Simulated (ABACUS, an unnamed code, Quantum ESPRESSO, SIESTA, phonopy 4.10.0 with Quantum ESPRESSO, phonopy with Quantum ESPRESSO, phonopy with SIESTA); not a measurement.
# KSi3 (Pm-3m): modes at Γ in several programs

Aim: the zone-centre modes of KSi3 (Pm-3m) from the forces on displaced atoms, in more than one program.

Program: Quantum ESPRESSO 7.5. Level of theory: DFT PBE, scalar-relativistic, plane waves, PseudoDojo norm-conserving pseudopotentials (first level). Results are calculated unless marked as measured.

Report form: the programs' logs are mostly left out.

The structure was built from a prototype and need not be the compound's stable phase.

## Step 1: Starting point

The structure is cubic, space group Pm-3m (No. 221). Conventional cell: a = 4.825 Å, b = 4.825 Å, c = 4.825 Å, α = 90.00°, β = 90.00°, γ = 90.00°. K has 12 Si at 3.41 Å nearest. Nearest to Si lie 4 K at 3.41 Å and 8 Si at 3.41 Å. Farther neighbours are not listed.

Coordinates:

```cif
data_structure
_symmetry_space_group_name_H-M 'P 1'
_symmetry_Int_Tables_number 1
_cell_length_a 4.8249
_cell_length_b 4.8249
_cell_length_c 4.8249
_cell_angle_alpha 90.000
_cell_angle_beta 90.000
_cell_angle_gamma 90.000
_cell_volume 112.32
loop_
_atom_site_label
_atom_site_type_symbol
_atom_site_fract_x
_atom_site_fract_y
_atom_site_fract_z
_atom_site_occupancy
K1 K 0.00000 0.00000 0.00000 1
Si2 Si 0.00000 0.50000 0.50000 1
Si3 Si 0.50000 0.00000 0.50000 1
Si4 Si 0.50000 0.50000 0.00000 1
```

## Step 2: A probe with smearing

A cheap run with smearing and empty bands tells whether the crystal has a gap, which sets the smearing width and the k meshes later on.

This step: DFT PBE, scalar-relativistic, plane waves, PAW; PAW set soft_1 (unnamed code).

Input file input.yaml:

```yaml
crystal:
  lattice:
    - [4.82487091, 0.0, 0.0]
    - [0.0, 4.82487091, 0.0]
    - [0.0, 0.0, 4.82487091]
  atoms:
    - { symbol: K, position: [0.0, 0.0, 0.0] }
    - { symbol: Si, position: [0.0, 0.5, 0.5] }
    - { symbol: Si, position: [0.5, 0.0, 0.5] }
    - { symbol: Si, position: [0.5, 0.5, 0.0] }
kpoints:
  mp_grid: { grid: [4, 4, 4] }
hamiltonian:
  xc: pbe
  pseudopotentials: { kind: paw, paw: { folder: soft_1 } }
scf:
  occupations: { method: gaussian, width: 0.1 }
output:
  forces: true
  stress: true
  eigenvalues: true
```

The run is started by

```sh
dft run input.yaml --threads 2 --pin off --max-ram 5120MiB --backend cpu --events-out ev --progress --plain --runs-dir out
```

Elapsed: 1.3 s, on 2 threads of AMD EPYC 7R13 (Zen 3), shared host; peak memory 0.34 GiB; 2.1 s of CPU time.

Worked out from the results:

```
pressure          : -7.829 GPa
volume per atom   : 28.08 Å³
gap on the k-mesh : 0 eV
```

No gap opens on this mesh, so smearing is kept; the start stands at -7.8 GPa.

## Step 3: The level's own cell, ABACUS PBE

A level has its own equilibrium cell, which is sought here; levels that aren't relaxed below take the first one's cell. Plane waves with PseudoDojo NC potentials: the basis doesn't move with the atoms and converges with the cutoff.

This step: DFT PBE, scalar-relativistic, plane waves, PseudoDojo norm-conserving pseudopotentials (ABACUS 3.10.1).

Input file relax.py:

```python
import os
import numpy as np
from ase.io import read, write
import re
import subprocess
from ase.calculators.calculator import Calculator, all_changes
from ase.data import atomic_masses, atomic_numbers
from ase.units import Bohr, GPa
from ase.constraints import FixSymmetry
from ase.optimize import BFGS
from ase.filters import FrechetCellFilter

INPUT = """INPUT_PARAMETERS
calculation scf
basis_type pw
dft_functional pbe
ecutwfc 77.0
pseudo_dir ../pseudo
smearing_method fd
smearing_sigma 0.00735
scf_thr 1e-10
scf_nmax 200
mixing_type broyden
mixing_beta 0.5
symmetry 1
cal_force 1
cal_stress 1
"""
KPT = "K_POINTS\n0\nGamma\n10 10 10 0 0 0\n"


class Abacus(Calculator):
    implemented_properties = ['energy', 'free_energy', 'forces', 'stress']

    def calculate(self, atoms=None, properties=None, system_changes=all_changes):
        super().calculate(atoms, properties, system_changes)
        a, d = self.atoms, self.directory
        elements = list(dict.fromkeys(a.symbols))
        stru = 'ATOMIC_SPECIES\n' + ''.join(f'{e} {atomic_masses[atomic_numbers[e]]:.4f} {e}.upf\n' for e in elements)
        stru += f'\nLATTICE_CONSTANT\n{1 / Bohr:.10f}\n\nLATTICE_VECTORS\n' + ''.join('%.10f %.10f %.10f\n' % tuple(v) for v in a.cell)
        stru += '\nATOMIC_POSITIONS\nDirect\n'
        for e in elements:
            x = a.get_scaled_positions(wrap=False)[a.symbols == e]
            stru += f'\n{e}\n0.0\n{len(x)}\n' + ''.join('%.10f %.10f %.10f 1 1 1\n' % tuple(v) for v in x)
        os.makedirs(d, exist_ok=True)
        for name, text in (('INPUT', INPUT), ('KPT', KPT), ('STRU', stru)):
            open(f'{d}/{name}', 'w').write(text)
        subprocess.run('abacus > abacus.out', shell=True, cwd=d, check=True)
        log = open(f'{d}/OUT.ABACUS/running_scf.log').read()
        if 'convergence has not been achieved' in log:
            raise RuntimeError('SCF not converged')
        rows = lambda head, n, k: np.array([l.split()[-3:] for l in log.split(head)[-1].split('\n') if len(l.split()) == k and re.search(r'\d\.\d', l)][:n], float)
        self.results['energy'] = self.results['free_energy'] = float(re.findall(r'!FINAL_ETOT_IS\s+(\S+)', log)[-1])
        self.results['forces'] = rows('TOTAL-FORCE (eV/Angstrom)', len(a), 4)
        if 'TOTAL-STRESS' in log:
            self.results['stress'] = -rows('TOTAL-STRESS (KBAR)', 3, 3).flat[[0, 4, 8, 5, 2, 1]] * 0.1 * GPa


def calculator(label):
    return Abacus(directory=label)

atoms = read('POSCAR')
atoms.set_constraint(FixSymmetry(atoms, symprec=1e-3))
atoms.calc = calculator('relax')
opt = BFGS(FrechetCellFilter(atoms), trajectory='relax.traj')
if not opt.run(fmax=0.002, steps=80):
    raise RuntimeError('relaxation not converged')
print('cell', atoms.cell.cellpar().round(4), 'volume per atom', round(atoms.get_volume() / len(atoms), 4))
```

Input file POSCAR:

```
K  Si
 1.0000000000000000
     4.8248709099999996    0.0000000000000000    0.0000000000000000
     0.0000000000000000    4.8248709099999996    0.0000000000000000
     0.0000000000000000    0.0000000000000000    4.8248709099999996
 K   Si 
   1   3
Direct
  0.0000000000000000  0.0000000000000000  0.0000000000000000
  0.0000000000000000  0.5000000000000000  0.5000000000000000
  0.5000000000000000  0.0000000000000000  0.5000000000000000
  0.5000000000000000  0.5000000000000000  0.0000000000000000
```

The run is started by

```sh
OMP_NUM_THREADS=2 python relax.py
```

The run was cut off at its time limit.

The time allotted to this level ran out, so this level gives no phonons.

## Step 4: Relaxing the cell, Quantum ESPRESSO PBE

This step: DFT PBE, scalar-relativistic, plane waves, PseudoDojo norm-conserving pseudopotentials (Quantum ESPRESSO 7.5).

Input file relax.py:

```python
import os
import numpy as np
from ase.io import read, write
from ase.calculators.espresso import Espresso, EspressoProfile
from ase.constraints import FixSymmetry
from ase.optimize import BFGS
from ase.filters import FrechetCellFilter

def calculator(label):
    return Espresso(profile=EspressoProfile(command='mpirun -n 2 pw.x -nk 2', pseudo_dir=os.path.abspath('pseudo')), directory=label,
                    pseudopotentials={'K': 'K.upf', 'Si': 'Si.upf'}, kpts=(10, 10, 10),
                    input_data=dict(ecutwfc=77.0, ecutrho=308.0, occupations='smearing', smearing='fd', degauss=0.00735, conv_thr=1e-10,
                                    mixing_beta=0.7, electron_maxstep=200, tprnfor=True, tstress=True))

atoms = read('POSCAR')
atoms.set_constraint(FixSymmetry(atoms, symprec=1e-3))
atoms.calc = calculator('relax')
opt = BFGS(FrechetCellFilter(atoms), trajectory='relax.traj')
if not opt.run(fmax=0.002, steps=80):
    raise RuntimeError('relaxation not converged')
print('cell', atoms.cell.cellpar().round(4), 'volume per atom', round(atoms.get_volume() / len(atoms), 4))
```

POSCAR is that of step 3.

The run is started by

```sh
python relax.py
```

Relaxation path:

```
step  energy less that of the first step (eV)  volume (Å³)
   1                                   0.0000       112.32
   2                                  -0.0732       110.75
   3                                  -0.7184        95.32
   4                                  -1.0398        82.04
   5                                  -1.0531        78.43
   6                                  -1.0540        79.16
   7                                  -1.0540        79.13
```

```
conventional cell, symmetrised  before  after   change
                         a (Å)   4.825  4.293  -11.0 %
                         b (Å)   4.825  4.293  -11.0 %
                         c (Å)   4.825  4.293  -11.0 %
              volume (Å³/atom)   28.08  19.78  -29.6 %
```

Final coordinates:

```xyz
4
Lattice="4.2932 0.0000 0.0000 0.0000 4.2932 0.0000 0.0000 0.0000 4.2932" Properties=species:S:1:pos:R:3 pbc="T T T"
K     0.0000    0.0000    0.0000
Si    0.0000    2.1466    2.1466
Si    2.1466    0.0000    2.1466
Si    2.1466    2.1466    0.0000
```

Worked out from the results:

* volume per atom: 19.78 Å³

The cutoff is raised for this step, since the stress converges more slowly than the forces and a low one would shrink the cell.

## Step 5: Forces on displaced atoms, Quantum ESPRESSO PBE (own cell)

At the zone centre all cells move alike, so single atoms of the unit cell are moved, by 0.01 Å along the few directions that symmetry leaves unlike.

Input file forces.py:

```python
import os
import numpy as np
from ase.io import read, write
from ase.calculators.espresso import Espresso, EspressoProfile
from glob import glob

def calculator(label):
    return Espresso(profile=EspressoProfile(command='mpirun -n 2 pw.x -nk 2', pseudo_dir=os.path.abspath('pseudo')), directory=label,
                    pseudopotentials={'K': 'K.upf', 'Si': 'Si.upf'}, kpts=(10, 10, 10),
                    input_data=dict(ecutwfc=66.0, ecutrho=264.0, occupations='smearing', smearing='fd', degauss=0.00735, conv_thr=1e-10,
                                    mixing_beta=0.7, electron_maxstep=200, tprnfor=True, tstress=False))

forces = []
for name in sorted(glob('POSCAR-*')):
    atoms = read(name, format='vasp')
    atoms.calc = calculator(name.replace('POSCAR', 'disp'))
    forces.append(atoms.get_forces())
    print(name, 'energy', round(atoms.get_potential_energy(), 6), 'eV  largest force', round(float(abs(forces[-1]).max()), 5), 'eV/A', flush=True)
np.save('forces.npy', np.array(forces))
```

Input file POSCAR:

```
K  Si
 1.0000000000000000
     4.2931580000000018    0.0000000000000000    0.0000000000000000
     0.0000000000000000    4.2931580000000018    0.0000000000000000
     0.0000000000000000    0.0000000000000000    4.2931580000000018
 K   Si 
   1   3
Direct
  0.0000000000000000  0.0000000000000000  0.0000000000000000
  0.0000000000000000  0.5000000000000000  0.5000000000000000
  0.5000000000000000  0.0000000000000000  0.5000000000000000
  0.5000000000000000  0.5000000000000000  0.0000000000000000
```

Input file displace.py:

```python
import phonopy
from phonopy.interface.calculator import read_crystal_structure, write_supercells_with_displacements

cell, info = read_crystal_structure('POSCAR', interface_mode='vasp')
ph = phonopy.Phonopy(cell, supercell_matrix=[1, 1, 1], primitive_matrix='P')
ph.generate_displacements(distance=0.01)
write_supercells_with_displacements('vasp', ph.supercell, ph.supercells_with_displacements)
ph.save('phonopy_disp.yaml')
print(len(ph.supercells_with_displacements), 'displaced supercells of', len(ph.supercell), 'atoms')
```

The run is started by

```sh
python displace.py
python forces.py
```

The largest force components lie between 0.027 and 0.070 eV/Å.

## Step 6: Force constants by phonopy, Quantum ESPRESSO PBE (own cell)

Forces over shifts give the constants, symmetry fills in the rest, and the drift of the forces is removed so that the acoustic modes vanish at Γ.

Input file phonons.py:

```python
import numpy as np
import phonopy

ph = phonopy.load('phonopy_disp.yaml', produce_fc=False, is_nac=False)
f = np.load('forces.npy')
ph.forces = f - f.mean(axis=1, keepdims=True)
ph.produce_force_constants()
ph.symmetrize_force_constants()
ph.run_qpoints([[0, 0, 0]])
print('THz', np.round(ph.qpoints.frequencies[0], 3))
ph.set_irreps([0, 0, 0], degeneracy_tolerance=0.05)
ph.show_irreps()
```

The run is started by

```sh
python phonons.py
```

Worked out from the results:

* highest optical zone-centre mode (no LO-TO term): 281.8 cm⁻¹
* lowest optical zone-centre mode: -224.2 cm⁻¹

No LO-TO term; unit eigenvectors of the mass-weighted matrix. Modes at Γ, with each element's share of the kinetic energy (negative means imaginary):

```
mode  frequency (cm⁻¹)  symmetry  K %  Si %
   1            -224.2       T1u    4    96
   2            -224.2       T1u    4    96
   3            -224.2       T1u    4    96
   4               0.0       T1u   32    68
   5               0.0       T1u   32    68
   6               0.0       T1u   32    68
   7             110.7       T2u    0   100
   8             110.7       T2u    0   100
   9             110.7       T2u    0   100
  10             281.8       T1u   64    36
  11             281.8       T1u   64    36
  12             281.8       T1u   64    36
```

Displacements in mode 3 (-224.2 cm⁻¹), the largest set to 1:
```
K1   0.00 -0.04 -0.20
Si2 -0.01 -0.07 -0.36
Si3  0.00  0.18 -0.36
Si4  0.00 -0.07  1.00
```

Displacements in mode 9 (110.7 cm⁻¹), the largest set to 1:
```
K1   0.00  0.00  0.00
Si2  0.00 -0.68  1.00
Si3 -0.36  0.00 -1.00
Si4  0.36  0.68  0.00
```

The lowest optical mode at Γ is imaginary, 224i cm⁻¹.

## Step 7: Relaxing the cell, SIESTA PBE TZP

A level has its own equilibrium cell, which is sought here; levels that aren't relaxed below take the first one's cell. Strictly confined atomic orbitals (TZP) keep the basis small; forces then carry an error of the basis and a ripple from the real-space grid.

This step: DFT PBE, numerical atomic orbitals (TZP), PseudoDojo norm-conserving pseudopotentials converted to PSML (SIESTA 5.4.2).

Input file relax.py:

```python
import os
import numpy as np
from ase.io import read, write
from ase.units import Rydberg
from ase.calculators.siesta import Siesta
from ase.calculators.siesta.parameters import Species
from ase.constraints import FixSymmetry
from ase.optimize import BFGS
from ase.filters import FrechetCellFilter

def calculator(label):
    return Siesta(label='siesta', directory=label, command='mpirun -n 2 siesta < PREFIX.fdf > PREFIX.out', xc='PBE', basis_set='TZP',
                  energy_shift=0.005 * Rydberg, mesh_cutoff=800 * Rydberg, spin='non-polarized', pseudo_path=os.path.abspath('pseudo'), symlink_pseudos=True,
                  species=[Species(symbol=e, basis_set='TZP', pseudopotential=e + '.psml') for e in ['K', 'Si']],
                  fdf_arguments={'kgrid.MonkhorstPack': ['10 0 0 0.0', '0 10 0 0.0', '0 0 10 0.0'], 'SCF.DM.Tolerance': 1e-6, 'MaxSCFIterations': 200, 'SCF.MustConverge': True,
                                 'ElectronicTemperature': '0.1 eV', 'SCF.Mixer.Weight': 0.2, 'SCF.Mixer.History': 8, 'Diag.ParallelOverK': True,
                                 'Grid.CellSampling': ['0.5 0.5 0.0', '0.5 0.0 0.5', '0.0 0.5 0.5']})

atoms = read('POSCAR')
atoms.set_constraint(FixSymmetry(atoms, symprec=1e-3))
atoms.calc = calculator('relax')
opt = BFGS(FrechetCellFilter(atoms), trajectory='relax.traj')
if not opt.run(fmax=0.002, steps=80):
    raise RuntimeError('relaxation not converged')
print('cell', atoms.cell.cellpar().round(4), 'volume per atom', round(atoms.get_volume() / len(atoms), 4))
```

POSCAR is that of step 5.

The run is started by

```sh
python relax.py
```

The steps of the relaxation:

```
step  energy less that of the first step (eV)  volume (Å³)
   1                                   0.0000        79.13
   2                                  -0.0062        79.46
   3                                  -0.0449        83.43
   4                                  -0.0459        84.18
```

```
conventional cell, symmetrised  before  after  change
                         a (Å)   4.293  4.383  +2.1 %
                         b (Å)   4.293  4.383  +2.1 %
                         c (Å)   4.293  4.383  +2.1 %
              volume (Å³/atom)   19.78  21.05  +6.4 %
```

The relaxed structure:

```xyz
4
Lattice="4.3827 0.0000 0.0000 0.0000 4.3827 0.0000 0.0000 0.0000 4.3827" Properties=species:S:1:pos:R:3 pbc="T T T"
K     0.0000    0.0000    0.0000
Si    0.0000    2.1914    2.1914
Si    2.1914    0.0000    2.1914
Si    2.1914    2.1914    0.0000
```

Numbers from this step:

| Item | Value |
| --- | --- |
| volume per atom | 21.05 Å³ |

Its volume is 6.4 % above that of the first level, more than one functional should allow: the basis or the potentials of one of the two are at fault.

(Part 1 of 2 ends here.)

[Host names and launcher messages were left out of these logs when they were recorded.]

[Logs are printed without paths, hosts, clocks, repeated set-up lines and the standing remarks that a program may print on its own settings, such as how far it seeks lower states.]

[Hosts, paths, dates, database ids (printed as entryN), source tags and the programs' standing remarks are cut or masked in the printed files.]
